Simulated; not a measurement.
# linear Hf chain: one bond drawn out, part 2 of 5

Wanted: the passage from contact to tunnelling in a linear Hf chain.

DFT LDA, plane waves, PAW; relaxation of a chain's period (the session's first sound run).

So far. Step 2 (The relaxed wire): The cell's length comes to 2.518 Å with no moment. That is -23 % against the start, more than a small adjustment.

### Step 3. Bands of the perfect wire

This step: DFT LDA, plane waves, PAW; channels and complex bands of a perfect chain.

At the relaxed period the Bloch states of the perfect chain are found at each energy: those that move forward count the open channels, and those that decay describe how a disturbance dies away inside the wire itself. An energy step of 0.035 eV is under the 0.039 eV that the program asks for its thermal average at 300 K.

Input file input.yaml:

```yaml
crystal:
  lattice:
    - [7.5, 0.0, 0.0]
    - [0.0, 7.5, 0.0]
    - [0.0, 0.0, 2.5180410773]
  atoms:
    - { symbol: Hf, position: [0.5, 0.5, 0.0] }
kpoints:
  mp_grid: { grid: [1, 1, 32] }
scf:
  occupations: { method: fermi_dirac, width: 0.05 }
hamiltonian:
  xc: lda
output:
  transmission:
    e_range: [-2, 2]
    de: 0.035
    kmesh: [1, 1]
    reduced_basis: true
    leads: [[0, 0]]
```

Command:

```
dft run input.yaml --threads 4 --pin off --max-ram 8192MiB --backend cpu --events-out ev --progress --plain --runs-dir out
```

Numbers of over 12 decimals in the logs are rounded to 6 here.

Output:

```text
[...]
Crystal: 1 atoms, lattice volume = 141.640 Å³
Basis set: ecut = 420 eV, 2769 PW (Γ)
Bands: 17, of which v1, the nominal top of the filled ones, is band 13 counted from 1 (12 counted from 0)
Symmetry: 16 space group operations
[...]
k-points: 17 of 32
[...]
SCF iter   1: F=—  HF=-15472.293589 eV  |F-HF|=—  |Δ(HF+E_count)|=         —  Δρ=7.51e-3  dr2=3.96e-2  ethr=1.77e-3  ⟨swp⟩=4.8  Hψ=1234  notcnv=0
[...]
SCF iter   9: F=-15472.302293 eV  HF=-15472.302293 eV  |F-HF|=9.22e-10  |Δ(HF+E_count)|=   2.70e-8  Δρ=1.26e-6  dr2=2.69e-9  ethr=3.85e-10  ⟨swp⟩=2.6  Hψ=652  notcnv=0
SCF 1 converged in 9 iterations: F = -15472.302293 eV  dr2 = 2.69e-9
[...]
transmission: 4 of 24 steps passed
transmission: 8 of 24 steps passed
[...]
transmission: 24 of 24 steps passed
SCF converged after 9 iterations
Free energy (F): -15472.302293 eV
[...]
Internal energy: -15472.272013 eV  (E = F + TS)
E sigma→0 (E₀):  -15472.287153 eV
Entropy (-TS):   -0.030280 eV (-30.280 meV/atom)
Fermi energy:    0.178974 eV
[...]
--- Band table (eV; the first three rows and the last of 17) ---
  k-point 0: bands = [... 9 lower, -12.1929, -11.9740, -3.6526, -1.0495, 0.1502, 0.2714, 1.4290, 1.4290]
  k-point 1: bands = [... 9 lower, -12.1935, -11.9781, -3.5902, -1.0045, 0.1675, 0.2881, 1.4268, 1.4268]
  k-point 2: bands = [... 9 lower, -12.1952, -11.9900, -3.4093, -0.8666, 0.2192, 0.3381, 1.4167, 1.4167]
  k-point 16: bands = [... 9 lower, -12.0415, -12.0415, -1.3742, -1.3742, 1.9758, 2.5989, 2.6172, 4.2567]
--- Transmission ---
  basis      : 497 plane waves across, 4 finite elements along
  points     : 1, standing for a mesh of 1 x 1
  filling    : by the input's occupations and mesh, since the crystals that have channels conduct as metals do. If one of these is a semiconductor, that mesh has misplaced its level
  energies   : 115 from -2.000000 to 1.990000 eV about the Fermi level, 0.035000 eV apart; the leads are filled to 0.000000 eV, and channels, transmission and decay are at -0.005000 eV
  crystal 0  : Hf1, at the sites [0, 0], period 2.5180 Å: whole cells are its period
    offset         : up to 0.0000 Å between an atom of the period and one for which it stands
    filled         : 11.3 meV under the level at which it is neutral
    channels       : 5.000000e0 a spin
    conductance    : 6.5847e14 S/m² at 300 K; may be off by some 0.0 % by where its bands' edges are placed, 1.8 % from the distance to neutral
```

Run time: 9.9 s. Hardware: 4 threads of Intel Xeon Platinum 8375C at 2.90GHz (Ice Lake), shared host; peak memory 0.61 GiB.

Reading the cycles: dr2 is the Hartree energy of the density residual (eV), the measure of convergence; HF is the Harris–Foulkes estimate of the energy, which meets the free energy F at convergence.

This step gave:

| Property | Result |
| --- | --- |
| energy at zero smearing | -15472.2872 eV |
| channels at the energy nearest the Fermi level, one spin | 5 |
| conductance of the lead as this run defines it | 4.780 G₀ |
| band gap | 0 eV |

Open channels of the lead, one spin against energy, zero at the Fermi level:

| energy (eV) | open channels of the lead, one spin |
| --- | --- |
| -2.000 | 1 |
| -1.790 | 1 |
| -1.615 | 1 |
| -1.405 | 3 |
| -1.195 | 4 |
| -0.985 | 4 |
| -0.810 | 4 |
| -0.600 | 4 |
| -0.390 | 4 |
| -0.215 | 4 |
| -0.005 | 5 |
| 0.205 | 6 |
| 0.415 | 6 |
| 0.590 | 6 |
| 0.800 | 6 |
| 1.010 | 6 |
| 1.185 | 6 |
| 1.395 | 4 |
| 1.605 | 4 |
| 1.815 | 3 |

The slowest values at each energy, most degenerate partners merged, listed up to 1.5 1/Å. The Im kz of the slowest decaying states by energy, zero at the Fermi level:

```csv
energy (eV),decay 1 (Å⁻¹),decay 2 (Å⁻¹),decay 3 (Å⁻¹),decay 4 (Å⁻¹)
-2.000,0.278,0.343,0.795,0.828
-1.790,0.204,0.288,0.754,0.788
-1.615,0.105,0.236,0.718,0.753
-1.405,0.157,0.672,0.708,1.00
-1.195,0.621,0.660,0.970,1.08
-0.985,0.565,0.606,0.938,1.05
-0.810,0.513,0.557,0.911,1.03
-0.600,0.441,0.491,0.876,1.00
-0.390,0.352,0.412,0.840,0.974
-0.215,0.254,0.331,0.807,0.950
-0.005,0.187,0.766,0.920,1.13
0.205,0.722,0.889,1.11,1.25
0.415,0.672,0.857,1.08,1.23
0.590,0.626,0.830,1.06,1.21
0.800,0.560,0.795,1.03,1.19
1.010,0.473,0.759,1.00,1.16
1.185,0.349,0.727,0.977,1.14
1.395,0.272,0.688,0.947,1.12
1.605,0.318,0.645,0.915,1.10
1.815,0.0285,0.340,0.600,0.882
```

By hand: the program gives 6.5847 × 10^14 S/m² over the cell's cross-section of 56.25 Å² = 5.625 × 10^-19 m², so one cell conducts 3.704 × 10^-4 S. Divided by G0 = 2e²/h = 7.748 × 10^-5 S this is 4.78 G0, a resistance of 2.70 kΩ.

At the computed energy nearest the Fermi level there are 5 channels a spin, and the thermal average gives 4.78 G₀.

### Step 4. The open system, stretch of the bond -0.2 Å

This step: DFT LDA, plane waves, PAW; transmission of a junction in a chain.

System of this step: linear Hf chain. The cell holds 12 atoms: 12 Hf. Cell: a = 7.500 Å, b = 7.500 Å, c = 30.016 Å, α = 90.0°, β = 90.0°, γ = 90.0°. Vacuum lies along a and b. The structure's axis is c.

The cell is now read as a scatterer between two semi-infinite leads, named by two sites one period apart. The scattering states in its self-consistent potential are matched to the leads' states at each energy. One point across is taken, as for a wire in vacuum.

Input file input.yaml:

```yaml
crystal:
  lattice:
    - [7.5, 0.0, 0.0]
    - [0.0, 7.5, 0.0]
    - [0.0, 0.0, 30.0164929275]
  atoms:
    - { symbol: Hf, position: [0.5, 0.5, 0.0] }
    - { symbol: Hf, position: [0.5, 0.5, 0.083888584] }
    - { symbol: Hf, position: [0.5, 0.5, 0.167777167] }
    - { symbol: Hf, position: [0.5, 0.5, 0.251665751] }
    - { symbol: Hf, position: [0.5, 0.5, 0.335554335] }
    - { symbol: Hf, position: [0.5, 0.5, 0.419442918] }
    - { symbol: Hf, position: [0.5, 0.5, 0.496668498] }
    - { symbol: Hf, position: [0.5, 0.5, 0.580557082] }
    - { symbol: Hf, position: [0.5, 0.5, 0.664445665] }
    - { symbol: Hf, position: [0.5, 0.5, 0.748334249] }
    - { symbol: Hf, position: [0.5, 0.5, 0.832222833] }
    - { symbol: Hf, position: [0.5, 0.5, 0.916111416] }
kpoints:
  mp_grid: { grid: [1, 1, 4] }
scf:
  occupations: { method: fermi_dirac, width: 0.05 }
hamiltonian:
  xc: lda
output:
  transmission:
    e_range: [-2, 2]
    de: 0.035
    kmesh: [1, 1]
    reduced_basis: true
    leads: [[11, 0]]
  dos: { projected: true, e_range: [-4, 3] }
  write_potential: true
  write_density: true
  volumetric_format: npy
```

Output:

```text
[...]
Crystal: 12 atoms, lattice volume = 1688.428 Å³
Basis set: ecut = 420 eV, 33005 PW (Γ)
Bands: 188, of which v1, the nominal top of the filled ones, is band 156 counted from 1 (155 counted from 0)
Symmetry: 16 space group operations
[...]
k-points: 3 of 4
[...]
SCF iter   1: F=—  HF=-185667.409121 eV  |F-HF|=—  |Δ(HF+E_count)|=         —  Δρ=8.09e-3  dr2=7.21e-1  ethr=1.77e-3  ⟨swp⟩=6.3  Hψ=1855  notcnv=0
[...]
SCF iter  12: F=-185667.505195 eV  HF=-185667.505195 eV  |F-HF|=3.87e-8  |Δ(HF+E_count)|=   2.60e-8  Δρ=9.75e-7  dr2=5.14e-8  ethr=3.21e-11  ⟨swp⟩=3.3  Hψ=1506  notcnv=0
SCF 1 converged in 12 iterations: F = -185667.505195 eV  dr2 = 5.14e-8
[...]
transmission: 38 of 228 steps passed
transmission: 76 of 228 steps passed
[...]
transmission: 228 of 228 steps passed
SCF converged after 12 iterations
Free energy (F): -185667.505195 eV
[...]
Internal energy: -185667.178937 eV  (E = F + TS)
E sigma→0 (E₀):  -185667.342066 eV
Entropy (-TS):   -0.326258 eV (-27.188 meV/atom)
Fermi energy:    0.185000 eV
[...]
--- Band table (eV) ---
  k-point 0: bands = [... 152 lower, 0.0555, 0.1145, 0.1480, 0.2632, 0.2682, 0.2852, 0.3793, 0.4016, ... 28 higher]
  k-point 1: bands = [... 152 lower, -0.2133, 0.0627, 0.1554, 0.2057, 0.2057, 0.2197, 0.2753, 0.3378, ... 28 higher]
  k-point 2: bands = [... 152 lower, -0.0626, -0.0626, 0.0038, 0.0038, 0.1713, 0.1887, 0.2903, 0.3083, ... 28 higher]
--- Transmission ---
  basis      : 497 plane waves across, 38 finite elements along
  points     : 1, standing for a mesh of 1 x 1
[...]
crystal 0  : Hf1, at the sites [11, 0], period 2.5180 Å, over 30.22 Å; its Hamiltonian steps by up to 7.7 meV
[...]
filled         : 10.1 meV under the level at which it is neutral
    channels       : 5.000000e0 a spin
[...]
junction   : crystal 0 to crystal 0, -0.56 to 26.94 Å
    transmission   : 4.644223e0 a spin
    error estimate : 1.040418e-3 a spin from the reduction of the transverse basis, at the most 3.951202e-2 at 1.185000 eV
    conductance    : 6.1602e14 S/m² at 300 K (6.1953e14 on every other energy)
    error estimate : 0.6 % from the energy spacing and 0.0 % from band edges of the leads and from resonances (wavevectors taken as independent; lower de), 0.0 % from the reduction of the transverse basis, 2.9 % from the steps of its leads' Hamiltonians or their offsets (lay more layers), 1.7 % from the distance to neutral
    resistance     : 1.0988e-4 Ω µm² beyond half of each lead's own
```

Wall time 47 s (4 threads); peak memory 4 GiB.

This step gave:

- energy at zero smearing: -185667.3421 eV
- transmission at the energy nearest the Fermi level, one spin: 4.644
- step of the lead's Hamiltonian: 7.7 meV
- conductance of the lead as this run defines it: 4.797 G₀
- conductance of the junction: 4.472 G₀

The transmission, one spin by energy, zero at the Fermi level:

energy (eV), transmission, one spin and a bar from the least value:
```
   -2.000       1.00 
   -1.895       1.00 
   -1.790       1.00 
   -1.685       1.00 
   -1.615       1.00 
   -1.510       1.74 #####
   -1.405       2.32 ########
   -1.300       2.48 #########
   -1.195       3.04 #############
   -1.090       3.42 ###############
   -0.985       3.55 ################
   -0.915       3.61 #################
   -0.810       3.67 #################
   -0.705       3.72 #################
   -0.600       3.75 #################
   -0.495       3.78 ##################
   -0.390       3.79 ##################
   -0.285       3.81 ##################
   -0.215       3.81 ##################
   -0.110       3.81 ##################
   -0.005       4.64 #######################
    0.100       5.43 ############################
    0.205       5.66 ##############################
    0.310       5.67 ##############################
    0.415       5.67 ##############################
    0.485       5.69 ##############################
    0.590       5.71 ##############################
    0.695       5.73 ##############################
    0.730       5.73 ##############################
    0.800       5.72 ##############################
    0.905       5.70 ##############################
    1.010       5.64 #############################
    1.115       5.56 #############################
    1.185       5.51 #############################
    1.290       3.60 ################
    1.395       3.55 ################
    1.500       3.50 ################
    1.605       3.43 ###############
    1.710       3.27 ##############
    1.815       2.66 ###########
    1.885       2.62 ##########
```

The open channels of the lead, one spin by energy, zero at the Fermi level:

```
energy (eV)  open channels of the lead, one spin
      -2.00                                    1
      -1.90                                    1
      -1.79                                    1
      -1.69                                    1
      -1.58                                    1
      -1.48                                    3
      -1.37                                    3
      -1.23                                    3
      -1.12                                    4
      -1.02                                    4
      -0.92                                    4
      -0.81                                    4
      -0.70                                    4
      -0.60                                    4
      -0.49                                    4
      -0.39                                    4
      -0.28                                    4
      -0.18                                    4
      -0.07                                    4
      -0.01                                    5
       0.07                                    5
       0.17                                    6
       0.28                                    6
       0.38                                    6
       0.48                                    6
       0.59                                    6
       0.69                                    6
       0.80                                    6
       0.91                                    6
       1.01                                    6
       1.11                                    6
       1.22                                    6
       1.36                                    4
       1.47                                    4
       1.57                                    4
       1.68                                    4
       1.78                                    4
       1.89                                    3
       1.99                                    3
```

Projected DOS an atom over height of the atomic layer and energy from the Fermi level. Layers: Hf Hf Hf Hf Hf Hf Hf Hf Hf Hf Hf Hf (hydrogen named only where alone); broadened by a Gaussian of 0.15 eV, since few k-points sample the long cell.

Ten even steps from '0' (0.26 states/eV) to '9' (3.69 states/eV), each cell a mean:
```
454453354454
667676676766
676675576676
676675576676
879886688978
989899998989
555565565555
332332233233
333432234333
434532235434
556544445655
565445544565
332247742233
000012210000
000000000000
000000000000
000000000000
000000000000
000000000000
000000000000
011110011110
000000000000
```
Columns: height of the atomic layer (Å) from 5.0e-9 to 27.5; rows upwards: energy from the Fermi level (eV) from -3.98 to 1.47.

By hand: the program gives 6.1602 × 10^14 S/m² over the cell's cross-section of 56.25 Å² = 5.625 × 10^-19 m², so one cell conducts 3.465 × 10^-4 S. Divided by G0 = 2e²/h = 7.748 × 10^-5 S this is 4.47 G0, a resistance of 2.89 kΩ.

The conductance is 4.47 G₀, with 5 channels a spin open in the lead. The lead alone conducts 4.80 G₀, not 5, since a band edge lies within the thermal window. The lead's Hamiltonian steps by 7.7 meV, which the program lets pass, though it counts in the error estimate.

(Continued in part 3 of 5.)

[Logs are printed without paths, hosts, clocks, repeated set-up lines and the standing remarks that a program may print on its own settings, such as how far it seeks lower states.]

[Hosts, paths, dates, database ids (printed as entryN), source tags and the programs' standing remarks are cut or masked in the printed files.]
